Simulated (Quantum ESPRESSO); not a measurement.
**NaMgI3 (invented, perovskite type): band edges, effective masses and transport**

Wanted: the gap, valleys, effective masses and constant-relaxation-time transport of NaMgI3 (invented, perovskite type).

Calculated with Quantum ESPRESSO 7.5; DFT PBE, scalar-relativistic, plane waves, GBRV ultrasoft pseudopotentials.

## (1) Starting point

Symmetry: Pm-3m, No. 221, cubic system. Conventional cell: a = 5.840 Å, b = 5.840 Å, c = 5.840 Å, α = 90.00°, β = 90.00°, γ = 90.00°. Nearest to Na lie 12 I at 4.13 Å. Mg has 6 I at 2.92 Å nearest. Nearest to I lie 2 Mg at 2.92 Å. Farther neighbours and most contacts between anions are not listed.

## (2) A first look on a coarse mesh

A coarse mesh with broad smearing shows cheaply whether there is a gap and how far the cell is from rest. The later settings follow from it.

probe.in reads:

```
&control
   calculation = 'scf'
   prefix = 'x'
   outdir = './tmp'
   pseudo_dir = './pseudo'
   tprnfor = .true.
   tstress = .true.
   verbosity = 'high'
/
&system
   ibrav = 0
   nat = 5
   ntyp = 3
   ecutwfc = 45.0
   ecutrho = 270.0
   occupations = 'smearing'
   smearing = 'gaussian'
   degauss = 0.01
/
&electrons
   conv_thr = 1.0d-07
   mixing_beta = 0.7
   electron_maxstep = 100
/
ATOMIC_SPECIES
 Na     22.9898  Na.upf
 Mg     24.3050  Mg.upf
 I     126.9045  I.upf
CELL_PARAMETERS angstrom
     5.840000000    0.000000000    0.000000000
     0.000000000    5.840000000    0.000000000
     0.000000000    0.000000000    5.840000000
ATOMIC_POSITIONS crystal
 Na     0.000000000   0.000000000   0.000000000
 Mg     0.500000000   0.500000000   0.500000000
 I      0.500000000   0.500000000   0.000000000
 I      0.500000000   0.000000000   0.500000000
 I      0.000000000   0.500000000   0.500000000
K_POINTS automatic
 4 4 4 0 0 0
```

Started as:

```bash
$ OMP_NUM_THREADS=1 mpirun -n 4 pw.x -nk 4 -in probe.in > probe.out
```

The log of the run:

```text
Program PWSCF v.7.5

     This program is part of the open-source Quantum ESPRESSO suite
     for quantum simulation of materials; please cite
         "P. Giannozzi et al., J. Phys.:Condens. Matter 21 395502 (2009);
         "P. Giannozzi et al., J. Phys.:Condens. Matter 29 465901 (2017);
         "P. Giannozzi et al., J. Chem. Phys. 152 154105 (2020);
     in publications or presentations arising from this work. More details at

     Message from routine setup:
     using ibrav=0 with symmetry is DISCOURAGED, use correct ibrav instead

     G-vector sticks info
     --------------------
     sticks:   dense  smooth     PW     G-vecs:    dense   smooth      PW
     Sum        2609    1749    497               100401    54891    8385

     Using Slab Decomposition

     bravais-lattice index     =            0
     lattice parameter (alat)  =      11.0360  a.u.
     unit-cell volume          =    1344.1110 (a.u.)^3
     number of atoms/cell      =            5
     number of atomic types    =            3
     number of electrons       =        40.00
     number of Kohn-Sham states=           24
     kinetic-energy cutoff     =      45.0000  Ry
     charge density cutoff     =     270.0000  Ry
     scf convergence threshold =      1.0E-07
     mixing beta               =       0.7000
     number of iterations used =            8  plain     mixing
     Exchange-correlation= SLA  PW   PBE  PBE
                           (   1   4   3   4   0   0   0)

     celldm(1)=  11.036001  celldm(2)=   0.000000  celldm(3)=   0.000000
     celldm(4)=   0.000000  celldm(5)=   0.000000  celldm(6)=   0.000000

     crystal axes: (cart. coord. in units of alat)
               a(1) = (   1.000000   0.000000   0.000000 )
               a(2) = (   0.000000   1.000000   0.000000 )
               a(3) = (   0.000000   0.000000   1.000000 )

     reciprocal axes: (cart. coord. in units 2 pi/alat)
               b(1) = (  1.000000  0.000000  0.000000 )
               b(2) = (  0.000000  1.000000  0.000000 )
               b(3) = (  0.000000  0.000000  1.000000 )

     PseudoPot. # 1 for Na read from file:
     ./pseudo/Na.upf
     Pseudo is Ultrasoft, Zval =  9.0
     Using radial grid of  819 points,  5 beta functions with:
                l(1) =   0
                l(2) =   0
                l(3) =   1
                l(4) =   1
                l(5) =   2
     Q(r) pseudized with  8 coefficients,  rinner =    1.250   1.250   1.250
                                                       1.250   1.250

     PseudoPot. # 2 for Mg read from file:
     ./pseudo/Mg.upf
     Pseudo is Ultrasoft, Zval = 10.0
     Using radial grid of  821 points,  7 beta functions with:
                l(1) =   0
                l(2) =   0
                l(3) =   0
                l(4) =   1
                l(5) =   1
                l(6) =   2
                l(7) =   2
     Q(r) pseudized with  8 coefficients,  rinner =    1.200   1.200   1.200
                                                       1.200   1.200

     PseudoPot. # 3 for I  read from file:
     ./pseudo/I.upf
     Pseudo is Ultrasoft + core correction, Zval =  7.0
     Using radial grid of  893 points,  6 beta functions with:
                l(1) =   0
                l(2) =   0
                l(3) =   1
                l(4) =   1
                l(5) =   2
                l(6) =   2
     Q(r) pseudized with  8 coefficients,  rinner =    1.500   1.500   1.500
                                                       1.500   1.500

     atomic species   valence    mass     pseudopotential
     Na                9.00    22.98980     Na( 1.00)
     Mg               10.00    24.30500     Mg( 1.00)
     I                 7.00   126.90450     I ( 1.00)

     48 Sym. Ops., with inversion, found

                                    s                        frac. trans.

      isym =  1     identity

 cryst.   s( 1) = (     1          0          0      )
                  (     0          1          0      )
                  (     0          0          1      )

 cart.    s( 1) = (  1.0000000  0.0000000  0.0000000 )
                  (  0.0000000  1.0000000  0.0000000 )
                  (  0.0000000  0.0000000  1.0000000 )

      isym =  2     180 deg rotation - cart. axis [0,0,1]

 cryst.   s( 2) = (    -1          0          0      )
                  (     0         -1          0      )
                  (     0          0          1      )

 cart.    s( 2) = ( -1.0000000  0.0000000  0.0000000 )
                  (  0.0000000 -1.0000000  0.0000000 )
                  (  0.0000000  0.0000000  1.0000000 )

      isym =  3     180 deg rotation - cart. axis [0,1,0]

 cryst.   s( 3) = (    -1          0          0      )
                  (     0          1          0      )
                  (     0          0         -1      )

 cart.    s( 3) = ( -1.0000000  0.0000000  0.0000000 )
                  (  0.0000000  1.0000000  0.0000000 )
                  (  0.0000000  0.0000000 -1.0000000 )

      isym =  4     180 deg rotation - cart. axis [1,0,0]

 cryst.   s( 4) = (     1          0          0      )
                  (     0         -1          0      )
                  (     0          0         -1      )

 cart.    s( 4) = (  1.0000000  0.0000000  0.0000000 )
                  (  0.0000000 -1.0000000  0.0000000 )
                  (  0.0000000  0.0000000 -1.0000000 )

      isym =  5     180 deg rotation - cart. axis [1,1,0]

 cryst.   s( 5) = (     0          1          0      )
[...]
cart.    s( 5) = (  0.0000000  1.0000000  0.0000000 )
[...]
isym =  6     180 deg rotation - cart. axis [1,-1,0]

 cryst.   s( 6) = (     0         -1          0      )
[...]
cart.    s( 6) = (  0.0000000 -1.0000000  0.0000000 )
[...]
isym =  7      90 deg rotation - cart. axis [0,0,-1]

 cryst.   s( 7) = (     0         -1          0      )
[...]
cart.    s( 7) = (  0.0000000  1.0000000  0.0000000 )
[...]
isym =  8      90 deg rotation - cart. axis [0,0,1]

 cryst.   s( 8) = (     0          1          0      )
[...]
cart.    s( 8) = (  0.0000000 -1.0000000  0.0000000 )
[...]
isym =  9     180 deg rotation - cart. axis [1,0,1]

 cryst.   s( 9) = (     0          0          1      )
[...]
cart.    s( 9) = (  0.0000000  0.0000000  1.0000000 )
[...]
isym = 10     180 deg rotation - cart. axis [-1,0,1]

 cryst.   s(10) = (     0          0         -1      )
[...]
-73.9161 -50.5545 -40.6769 -40.6769 -40.6769 -22.4527 -22.4527 -22.4527
    -9.7524  -9.1568  -9.0484  -0.8925  -0.8588  -0.8588   0.8654   1.0686
     1.0686   1.1522   1.4708   1.4708   4.0987   5.2047   7.4511   7.6618

     occupation numbers
     1.0000   1.0000   1.0000   1.0000   1.0000   1.0000   1.0000   1.0000
     1.0000   1.0000   1.0000   1.0000   1.0000   1.0000   1.0000   1.0000
     1.0000   1.0000   1.0000   1.0000   0.0000   0.0000   0.0000   0.0000

          k = 0.0000 0.0000-0.5000 (  6848 PWs)   bands (ev):

   -73.9161 -50.5545 -40.6769 -40.6769 -40.6769 -22.4528 -22.4527 -22.4527
    -9.6049  -9.3184  -9.0454  -0.7289  -0.7089  -0.7089   0.2965   0.7923
     0.7923   1.0494   1.4555   1.4555   5.4108   5.8394   6.6505   8.1917

     occupation numbers
     1.0000   1.0000   1.0000   1.0000   1.0000   1.0000   1.0000   1.0000
[...]
k = 0.0000 0.2500 0.2500 (  6849 PWs)   bands (ev):

[...]
occupation numbers
[...]
k = 0.0000 0.2500-0.5000 (  6856 PWs)   bands (ev):

[...]
occupation numbers
[...]
k = 0.0000-0.5000-0.5000 (  6872 PWs)   bands (ev):

[...]
occupation numbers
[...]
k = 0.2500 0.2500 0.2500 (  6881 PWs)   bands (ev):

[...]
occupation numbers
[...]
k = 0.2500 0.2500-0.5000 (  6834 PWs)   bands (ev):

[...]
occupation numbers
[...]
k = 0.2500-0.5000-0.5000 (  6860 PWs)   bands (ev):

[...]
occupation numbers
[...]
1.0000   1.0000   1.0000   1.0000   1.0000   1.0000   1.0000   1.0000
     1.0000   1.0000   1.0000   1.0000   0.0000   0.0000   0.0000   0.0000

          k =-0.5000-0.5000-0.5000 (  6872 PWs)   bands (ev):

   -73.9161 -50.5545 -40.6769 -40.6769 -40.6769 -22.4528 -22.4528 -22.4528
    -9.2969  -9.2969  -9.2969  -2.6875  -0.2729  -0.2729  -0.2729   1.0830
     1.0830   2.0819   2.0819   2.0819   4.7191   6.4988   6.4988   6.4988

     occupation numbers
     1.0000   1.0000   1.0000   1.0000   1.0000   1.0000   1.0000   1.0000
     1.0000   1.0000   1.0000   1.0000   1.0000   1.0000   1.0000   1.0000
     1.0000   1.0000   1.0000   1.0000   0.0000   0.0000   0.0000   0.0000

     the Fermi energy is     2.6765 ev

!    total energy              =    -417.96971794 Ry
     estimated scf accuracy    <          1.7E-09 Ry
     smearing contrib. (-TS)   =      -0.00000000 Ry
     internal energy E=F+TS    =    -417.96971794 Ry

     The total energy is F=E-TS. E is the sum of the following terms:
     one-electron contribution =    -222.24626264 Ry
     hartree contribution      =     117.32991741 Ry
     xc contribution           =    -176.52491967 Ry
     ewald contribution        =    -136.52845303 Ry

     convergence has been achieved in   7 iterations

     Forces acting on atoms (cartesian axes, Ry/au):

     atom    1 type  1   force =     0.00000000    0.00000000    0.00000000
     atom    2 type  2   force =     0.00000000    0.00000000    0.00000000
     atom    3 type  3   force =     0.00000000    0.00000000    0.00000000
     atom    4 type  3   force =     0.00000000    0.00000000    0.00000000
     atom    5 type  3   force =     0.00000000    0.00000000    0.00000000
     The non-local contrib.  to forces
     atom    1 type  1   force =     0.00000000    0.00000000    0.00000000
     atom    2 type  2   force =     0.00000000    0.00000000    0.00000000
     atom    3 type  3   force =     0.00000000    0.00000000    0.00000000
     atom    4 type  3   force =     0.00000000    0.00000000    0.00000000
     atom    5 type  3   force =     0.00000000    0.00000000    0.00000000
     The ionic contribution  to forces
     atom    1 type  1   force =    -0.00000000   -0.00000000   -0.00000000
     atom    2 type  2   force =     0.00000000    0.00000000    0.00000000
     atom    3 type  3   force =     0.00000000    0.00000000   -0.00000000
     atom    4 type  3   force =     0.00000000   -0.00000000    0.00000000
     atom    5 type  3   force =    -0.00000000    0.00000000    0.00000000
     The local contribution  to forces
     atom    1 type  1   force =     0.00000000    0.00000000   -0.00000000
[...]
The core correction contribution to forces
[...]
The Hubbard contrib.    to forces
[...]
atom    3 type  3   force =     0.00000000    0.00000000    0.00000000
     atom    4 type  3   force =     0.00000000    0.00000000    0.00000000
     atom    5 type  3   force =     0.00000000    0.00000000    0.00000000
     The SCF correction term to forces
     atom    1 type  1   force =    -0.00000000    0.00000000    0.00000000
     atom    2 type  2   force =    -0.00000000    0.00000000   -0.00000000
     atom    3 type  3   force =     0.00000000   -0.00000000    0.00000000
     atom    4 type  3   force =     0.00000000   -0.00000000   -0.00000000
     atom    5 type  3   force =     0.00000000   -0.00000000   -0.00000000

     Total force =     0.000000     Total SCF correction =     0.000000

     Computing stress (Cartesian axis) and pressure

          total   stress  (Ry/bohr**3)                   (kbar)     P=       -2.38
  -0.00001616   0.00000000   0.00000000           -2.38        0.00        0.00
   0.00000000  -0.00001616   0.00000000            0.00       -2.38        0.00
   0.00000000   0.00000000  -0.00001616            0.00        0.00       -2.38

     kinetic stress (kbar)   3810.89      0.00      0.00
                                0.00   3810.89      0.00
                                0.00      0.00   3810.89

     local   stress (kbar)     37.35      0.00     -0.00
                                0.00     37.35     -0.00
                               -0.00     -0.00     37.35

     nonloc. stress (kbar)  -1205.37      0.00      0.00
                                0.00  -1205.37      0.00
                                0.00      0.00  -1205.37

     hartree stress (kbar)   4280.36     -0.00      0.00
                               -0.00   4280.36      0.00
                                0.00      0.00   4280.36

     exc-cor stress (kbar)  12288.72     -0.00     -0.00
                               -0.00  12288.72     -0.00
                               -0.00     -0.00  12288.72

     corecor stress (kbar) -14233.58      0.00      0.00
                                0.00 -14233.58     -0.00
                                0.00     -0.00 -14233.58

     ewald   stress (kbar)  -4980.75      0.00      0.00
                                0.00  -4980.75      0.00
                                0.00      0.00  -4980.75

     hubbard stress (kbar)      0.00      0.00      0.00
                                0.00      0.00      0.00
                                0.00      0.00      0.00

     DFT-D   stress (kbar)      0.00      0.00      0.00
[...]
XDM     stress (kbar)      0.00      0.00      0.00
[...]
dft-nl  stress (kbar)      0.00      0.00      0.00
                                0.00      0.00      0.00
                                0.00      0.00      0.00

     TS-vdW  stress (kbar)      0.00      0.00      0.00
                                0.00      0.00      0.00
                                0.00      0.00      0.00

     MDB     stress (kbar)      0.00      0.00      0.00
                                0.00      0.00      0.00
                                0.00      0.00      0.00

     3D-RISM stress (kbar)      0.00      0.00      0.00
                                0.00      0.00      0.00
                                0.00      0.00      0.00

     Writing all to output data dir ./tmp/x.save/ :
     XML data file, charge density, pseudopotentials, collected wavefunctions

   JOB DONE.
```

Elapsed: 16 s, on 4 MPI ranks of Intel Xeon Platinum 8488C (Sapphire Rapids), shared host; peak memory 0.19 GiB; 62 s of CPU time.

Numbers from this step:

| Property | Result |
| --- | --- |
| free energy | -5686.7677 eV |
| energy per atom | -1137.3535 eV |
| volume per atom | 39.84 Å³ |
| pressure | -0.238 GPa |
| gap on the ground-state mesh | 1.163 eV |

The cell starts near rest (-0.2 GPa), and the mesh shows a gap of 1.16 eV.

(Part 1 of 5 ends here.)

[Launcher and loader lines and one remark on files are left out of these logs.]

[Logs are printed without paths, hosts, clocks, repeated set-up lines and the standing remarks that a program may print on its own settings, such as how far it seeks lower states.]

[Hosts, paths, dates, database ids (printed as entryN), source tags and the programs' standing remarks are cut or masked in the printed files.]
